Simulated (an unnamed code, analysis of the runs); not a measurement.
# Scatterers in a linear Bi chain, part 5 of 6

Which defect blocks the current most, and in which spin?

unnamed code; DFT PBE, plane waves, PAW; relaxation of a chain's period (the session's first sound run).

So far, conductance of the junction (G₀): step 5 (transmission between the leads, 13 atoms, spin collinear, start atoms) 0.00325; step 8 (transmission, 12 atoms, spin collinear, start atoms) 0.712. Also absolute moment (μB): step 5 1.33.

## (9) Conductance and thermopower from T(E), 12 atoms

This step: Landauer integrals over the computed T(E), interpolated linearly between its energies (analysis of the runs above).

This step gave:

| Item | Value |
| --- | --- |
| conductance at 300 K, interpolated from T(E) | 0.7129 G₀ |
| thermopower at 300 K | 5.334 μV/K |
| Lorenz number over L0 | 1.043 |
| spin polarisation of the transmission | -8.249 % |

T(E) held rigid; rough near sharp steps of T(E). Conductance at 300 K against shift of the leads' level:

```
shift of the leads' level (eV)  conductance at 300 K (G₀)
                          -1.6                      0.767
                          -1.4                      0.857
                          -1.2                      0.806
                          -1.0                      0.651
                          -0.8                      0.952
                          -0.6                      0.852
                          -0.4                      0.970
                          -0.2                       1.07
                           0.0                      0.713
                           0.2                      0.785
                           0.4                       1.21
                           0.6                       1.23
                           0.8                       1.17
                           1.0                       1.18
                           1.2                       1.13
                           1.4                      0.932
                           1.6                      0.610
```

T(E) held rigid; rough near sharp steps of T(E). The thermopower at 300 K by shift of the leads' level:

```
shift of the leads' level (eV)  thermopower at 300 K (μV/K)
                          -1.6                        -4.79
                          -1.4                        -2.37
                          -1.2                         13.3
                          -1.0                        -54.9
                          -0.8                         3.59
                          -0.6                         6.42
                          -0.4                        -36.8
                          -0.2                         21.3
                           0.0                         5.33
                           0.2                        -12.9
                           0.4                        -9.51
                           0.6                         2.73
                           0.8                        0.572
                           1.0                       -0.108
                           1.2                         4.27
                           1.4                         9.34
                           1.6                         23.2
```

The two levels move by half the bias each and T(E) is held rigid. Table of current from the zero-bias T(E) by bias:

```
bias (V)  current from the zero-bias T(E) (μA)
   0.000                                     0
   0.100                                  5.55
   0.200                                  11.3
   0.300                                  17.4
   0.400                                  24.1
   0.500                                  31.8
   0.600                                  40.3
   0.700                                  49.3
   0.800                                  58.0
   0.900                                  66.1
   1.000                                  73.7
   1.100                                  81.5
   1.200                                  89.5
   1.300                                  97.6
   1.400                                   106
   1.500                                   114
   1.600                                   122
   1.700                                   130
   1.800                                   139
   1.900                                   147
   2.000                                   154
```

The thermopower is 5.33 μV/K. The Lorenz ratio is 1.04, where the Wiedemann-Franz law gives 1. Moving the level by up to 0.1 eV either way gives -3.4 to 15 μV/K.

## (10) Transmission between the leads, 12 atoms, spin none, start network

This step: DFT PBE, plane waves, PAW; transmission of a junction in a chain (unnamed code).

System of this step: linear Bi chain, one atom moved sideways, not relaxed. The cell holds 12 atoms: 12 Bi. Its edges and angles: a = 7.500 Å, b = 7.500 Å, c = 34.261 Å, α = 90.0°, β = 90.0°, γ = 90.0°. Regions: held atoms, 8 atoms (8 Bi); free atoms, 4 atoms (4 Bi). Vacuum lies along a and b. The structure's axis is c.

The transmission is computed for this geometry, without spin, unlike the transmission run before.

input.yaml reads:

```yaml
crystal:
  lattice:
    - [7.5, 0.0, 0.0]
    - [0.0, 7.5, 0.0]
    - [0.0, 0.0, 34.2608875108]
  atoms:
    - { symbol: Bi, position: [0.5, 0.5, 0.0] }
    - { symbol: Bi, position: [0.5, 0.5, 0.083333333] }
    - { symbol: Bi, position: [0.5, 0.5, 0.166666667] }
    - { symbol: Bi, position: [0.5, 0.5, 0.25] }
    - { symbol: Bi, position: [0.5, 0.5, 0.333333333] }
    - { symbol: Bi, position: [0.5, 0.5, 0.416666667] }
    - { symbol: Bi, position: [0.553333333, 0.5, 0.5] }
    - { symbol: Bi, position: [0.5, 0.5, 0.583333333] }
    - { symbol: Bi, position: [0.5, 0.5, 0.666666667] }
    - { symbol: Bi, position: [0.5, 0.5, 0.75] }
    - { symbol: Bi, position: [0.5, 0.5, 0.833333333] }
    - { symbol: Bi, position: [0.5, 0.5, 0.916666667] }
kpoints:
  mp_grid: { grid: [1, 1, 4] }
scf:
  occupations: { method: fermi_dirac, width: 0.05 }
hamiltonian:
  xc: pbe
output:
  transmission:
    e_range: [-2, 2]
    de: 0.035
    kmesh: [1, 1]
    reduced_basis: true
    leads: [[11, 0]]
  dos: { projected: true, e_range: [-4, 3] }
  write_potential: true
  write_density: true
  volumetric_format: npy
```

On the command line:

```sh
dft run input.yaml --threads 4 --pin off --max-ram 8192MiB --backend cpu --events-out ev --progress --plain --runs-dir out
```

Numbers of over 12 decimals in the logs are rounded to 6 here.

Output:

```text
[...]
Crystal: 12 atoms, lattice volume = 1927.175 Å³
Basis set: ecut = 420 eV, 37683 PW (Γ)
Bands: 108, of which v1, the nominal top of the filled ones, is band 90 counted from 1 (89 counted from 0)
Symmetry: 4 space group operations
[...]
k-points: 3 of 4
[...]
SCF iter   1: F=—  HF=-148744.616943 eV  |F-HF|=—  |Δ(HF+E_count)|=         —  Δρ=1.54e-3  dr2=8.62e-2  ethr=1.77e-3  ⟨swp⟩=6.7  Hψ=1198  notcnv=0  defer=1
[...]
SCF iter   7: F=-148744.608009 eV  HF=-148744.608009 eV  |F-HF|=1.92e-9  |Δ(HF+E_count)|=   9.06e-8  Δρ=9.15e-7  dr2=2.42e-8  ethr=5.56e-11  ⟨swp⟩=12.0  Hψ=1163  notcnv=0
SCF 1 converged in 7 iterations: F = -148744.608009 eV  dr2 = 2.42e-8
[...]
transmission: 43 of 258 steps passed
transmission: 86 of 258 steps passed
[...]
transmission: 258 of 258 steps passed
[...]
SCF converged after 7 iterations
Free energy (F): -148744.608009 eV
[...]
Internal energy: -148744.508912 eV  (E = F + TS)
E sigma→0 (E₀):  -148744.558461 eV
Entropy (-TS):   -0.099097 eV (-8.258 meV/atom)
Fermi energy:    -1.402014 eV
[...]
--- Band table (eV) ---
  k-point 0: bands = [... 86 lower, -2.1137, -1.6858, -1.6849, -1.6693, -1.6625, -0.8641, -0.8416, -0.8348, ... 14 higher]
  k-point 1: bands = [... 86 lower, -1.8755, -1.8751, -1.6454, -1.4838, -1.3859, -1.0870, -1.0540, -0.6193, ... 14 higher]
  k-point 2: bands = [... 86 lower, -2.0552, -2.0507, -1.3328, -1.3237, -1.2745, -1.2708, -0.8903, -0.8876, ... 14 higher]
--- Transmission ---
  basis      : 497 plane waves across, 43 finite elements along
  points     : 1, standing for a mesh of 1 x 1
[...]
filled         : 6.8 meV over the level at which it is neutral
    channels       : 3.000000e0 a spin
[...]
junction   : crystal 0 to crystal 0, 1.43 to 32.83 Å
    transmission   : 2.999060e0 a spin
    error estimate : 5.664512e-4 a spin from the reduction of the transverse basis, at the most 3.990041e-3 at -1.545000 eV
    conductance    : 4.1310e14 S/m² at 300 K (4.1310e14 on every other energy)
[...]
resistance     : 7.8659e-7 Ω µm² beyond half of each lead's own
```

Run time: 51 s. Hardware: 4 threads of Arm Neoverse V1, shared host; peak memory 2.5 GiB; 3.1 min of CPU time.

This step gave:

| Property | Result |
| --- | --- |
| energy at zero smearing | -148744.5585 eV |
| transmission at the energy nearest the Fermi level, one spin | 2.999 |
| step of the lead's Hamiltonian | 2 meV |
| conductance of the junction | 2.999 G₀ |

Transmission, one spin against energy, zero at the Fermi level:

energy (eV), transmission, one spin and a bar from the least value:
```
   -2.000       0.99 
   -1.790       0.98 
   -1.615       0.96 
   -1.405       2.74 ##########################
   -1.195       2.91 #############################
   -0.985       2.96 #############################
   -0.810       2.98 ##############################
   -0.600       2.99 ##############################
   -0.390       3.00 ##############################
   -0.215       3.00 ##############################
   -0.040       3.00 ##############################
   -0.005       3.00 ##############################
    0.205       3.00 ##############################
    0.415       3.00 ##############################
    0.590       2.99 ##############################
    0.800       2.99 ##############################
    1.010       2.98 ##############################
    1.185       2.96 #############################
    1.395       2.93 #############################
    1.605       2.85 ############################
    1.815       2.44 ######################
```

Table of open channels of the lead, one spin by energy, zero at the Fermi level:

energy (eV), open channels of the lead, one spin and a bar from the least value:
```
   -2.000       1.00 
   -1.895       1.00 
   -1.790       1.00 
   -1.685       1.00 
   -1.615       1.00 
   -1.510       3.00 ##############################
   -1.405       3.00 ##############################
   -1.300       3.00 ##############################
   -1.195       3.00 ##############################
   -1.090       3.00 ##############################
   -0.985       3.00 ##############################
   -0.915       3.00 ##############################
   -0.810       3.00 ##############################
   -0.705       3.00 ##############################
   -0.600       3.00 ##############################
   -0.495       3.00 ##############################
   -0.390       3.00 ##############################
   -0.285       3.00 ##############################
   -0.215       3.00 ##############################
   -0.110       3.00 ##############################
   -0.005       3.00 ##############################
    0.100       3.00 ##############################
    0.205       3.00 ##############################
    0.310       3.00 ##############################
    0.415       3.00 ##############################
    0.485       3.00 ##############################
    0.590       3.00 ##############################
    0.695       3.00 ##############################
    0.800       3.00 ##############################
    0.905       3.00 ##############################
    1.010       3.00 ##############################
    1.115       3.00 ##############################
    1.185       3.00 ##############################
    1.290       3.00 ##############################
    1.395       3.00 ##############################
    1.500       3.00 ##############################
    1.605       3.00 ##############################
    1.710       3.00 ##############################
    1.815       3.00 ##############################
    1.885       1.00
```

Projected DOS an atom over height of the atomic layer and energy from the Fermi level. Layers: Bi Bi Bi Bi Bi Bi Bi Bi Bi Bi Bi Bi (hydrogen named only where alone); broadened by a Gaussian of 0.15 eV, since few k-points sample the long cell.

Ten even steps from '0' (0.12 states/eV) to '9' (2.41 states/eV), each cell a mean:
```
333344344333
433334343333
223223332232
333333333333
333333333333
333333333333
343333433334
333333333333
444444444444
444445554444
666667676666
999999899999
556654445665
000000000000
000000000000
000000000000
000000000000
000000000000
000000000000
000000000000
111110001111
000000000000
```
Columns: height of the atomic layer (Å) from 0 to 31.4; rows upwards: energy from the Fermi level (eV) from -3.98 to 1.47.

The conductance is 3.00 G₀, with 3 channels a spin open in the lead. The lead's Hamiltonian steps by 2.0 meV, which the program lets pass, though it counts in the error estimate.

## (11) Landauer integrals, 12 atoms

This step: Landauer integrals over the computed T(E), interpolated linearly between its energies (analysis of the runs above).

Numbers from this step:

* conductance at 300 K, interpolated from T(E): 2.999 G₀
* thermopower at 300 K: 0.002906 μV/K
* Lorenz number over L0: 0.9994

T(E) held rigid; rough near sharp steps of T(E). Table of conductance at 300 K by shift of the leads' level:

shift of the leads' level (eV), conductance at 300 K (G₀) and a bar from the least value:
```
     -1.6       1.13 
     -1.4       2.72 #########################
     -1.2       2.90 ############################
     -1.0       2.96 #############################
     -0.8       2.98 ##############################
     -0.6       2.99 ##############################
     -0.4       3.00 ##############################
     -0.2       3.00 ##############################
      0.0       3.00 ##############################
      0.2       3.00 ##############################
      0.4       3.00 ##############################
      0.6       2.99 ##############################
      0.8       2.99 ##############################
      1.0       2.98 ##############################
      1.2       2.96 #############################
      1.4       2.93 #############################
      1.6       2.85 ############################
```

T(E) held rigid; rough near sharp steps of T(E). Thermopower at 300 K against shift of the leads' level:

```
shift of the leads' level (eV)  thermopower at 300 K (μV/K)
                         -1.65                        -10.8
                         -1.55                        -51.3
                         -1.45                        -13.8
                         -1.40                        -6.27
                         -1.30                        -2.15
                         -1.20                        -1.13
                         -1.10                       -0.661
                         -1.05                       -0.516
                         -0.95                       -0.330
                         -0.85                       -0.227
                         -0.75                       -0.164
                         -0.65                       -0.119
                         -0.60                      -0.0998
                         -0.50                      -0.0672
                         -0.40                      -0.0419
                         -0.30                      -0.0241
                         -0.20                      -0.0121
                         -0.15                     -0.00762
                         -0.05                      -3.4e-4
                          0.05                      0.00620
                          0.15                       0.0130
                          0.20                       0.0189
                          0.30                       0.0283
                          0.40                       0.0388
                          0.50                       0.0505
                          0.60                       0.0624
                          0.65                       0.0683
                          0.75                       0.0815
                          0.85                       0.0981
                          0.95                        0.122
                          1.05                        0.160
                          1.10                        0.187
                          1.20                        0.263
                          1.30                        0.384
                          1.40                        0.584
                          1.45                        0.736
                          1.55                         1.26
                          1.65                         2.72
```

The two levels move by half the bias each and T(E) is held rigid. Table of current from the zero-bias T(E) by bias:

```
bias (V)  current from the zero-bias T(E) (μA)
   0.000                                     0
   0.100                                  23.2
   0.200                                  46.5
   0.300                                  69.7
   0.400                                  92.9
   0.500                                   116
   0.600                                   139
   0.700                                   163
   0.800                                   186
   0.900                                   209
   1.000                                   232
   1.100                                   255
   1.200                                   279
   1.300                                   302
   1.400                                   325
   1.500                                   348
   1.600                                   371
   1.700                                   394
   1.800                                   417
   1.900                                   440
   2.000                                   463
```

The thermopower is 0.00291 μV/K. The Lorenz ratio is 1.00, where the Wiedemann-Franz law gives 1. Moving the level by up to 0.1 eV either way gives -0.0038 to 0.0094 μV/K.

[end of part 5 of 6]

[Logs are printed without paths, hosts, clocks, repeated set-up lines and the standing remarks that a program may print on its own settings, such as how far it seeks lower states.]

[Hosts, paths, dates, database ids (printed as entryN), source tags and the programs' standing remarks are cut or masked in the printed files.]
